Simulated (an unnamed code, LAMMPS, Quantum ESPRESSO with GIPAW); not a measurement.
# P8Al4Ca3O29: 27Al MQMAS, from peak positions to sites

The model is an aluminophosphate glass of 44 atoms, P8Al4Ca3O29, relaxed by DFT; shifts by GIPAW (PBE, against aqueous Al3+), field gradients by PAW. The triple-quantum MAS spectrum is simulated at 9.4 T (104.4 MHz, spin 5/2), sheared, with both axes in ppm so that δ_F1 = δ_iso − (10/17) δ_QIS and the centre of gravity δ_F2 = δ_iso + δ_QIS.

```tsv
ridge	atoms	δ_F1 (ppm)	δ_F2 (ppm)
1	1	103.92	-17.43
2	1	97.37	-71.79
3	1	79.91	0.49
4	1	25.43	-17.68
```

**Question.** Find δ_iso and P_Q for each ridge.

δ_iso = (17 δ_F1 + 10 δ_F2) / 27 and δ_QIS = (17/27)(δ_F2 − δ_F1) = −6000 (P_Q/ν0)² ppm, with P_Q = |C_Q| (1 + η²/3)^½.

```tsv
ridge	δ_iso (ppm)	P_Q (MHz)	surroundings in the model	mean bond (Å)	bridge angle (°)
1	59.0	11.78	Al[4]	1.748	137
2	34.7	13.91	Al[4]	1.772	144
3	50.5	9.53	Al[4]	1.765	141
4	9.5	7.02	Al[5]	1.893	140
```

The last columns come from the model and can't be read from the spectrum alone. Sites with P_Q over about 8 MHz are hard to excite and would be weak in a measured spectrum. By surroundings the 27Al shifts are Al[4]: 34.7 to 59.0; Al[5]: 9.5 ppm. A cell this small, quenched at 100 K/ps, samples local units but gives no reliable shares of them. Strain and the lack of motion tend to raise the couplings of tetrahedral and modifier sites above measured ones. In tests on four oxide crystals this set-up gave field gradients 4 to 9 % above those of a second PAW code at oxygen, and 6 % below at Al in corundum. The response used a single k-point, (¼, ¼, ¼). In tests on three oxide cells of about 25 atoms that left errors of 1 to 3.5 ppm on Si and Al, under 1 ppm on B, Li and H and 5 to 12 ppm on O (r.m.s., against a shifted 2×2×2 mesh); other nuclei were not tested. Spans missed by up to 10 ppm on Si and Al and by tens of ppm on O, so none are given for anions. The reference line of 27Al has a scatter of 4.0 ppm.

Wall times in the study that this comes from, which may hold more runs than are used here (PBE, Ca3Al4P8O29, 44 atoms), on shared hosts:

| program | run | k-mesh | cutoff | hardware | wall time |
| --- | --- | --- | --- | --- | --- |
| unnamed code | SCF and fields at the nuclei | 2×2×2 | 420 eV | 8 threads of Intel Xeon at 2.60GHz (Ice Lake) | 11 s |

Each time is that of one step. Some steps read the files of earlier runs, which need not all be listed here.

[Logs are printed without paths, hosts, clocks, repeated set-up lines and the standing remarks that a program may print on its own settings, such as how far it seeks lower states.]

[Hosts, paths, dates, database ids (printed as entryN), source tags and the programs' standing remarks are cut or masked in the printed files.]

[Where a shifted k mesh is named, it is that of the shielding runs; field gradients and relaxations by the unnamed code can have run on the unshifted mesh.]

[This study's Quantum ESPRESSO runs used a patched development version (8.0dev).]
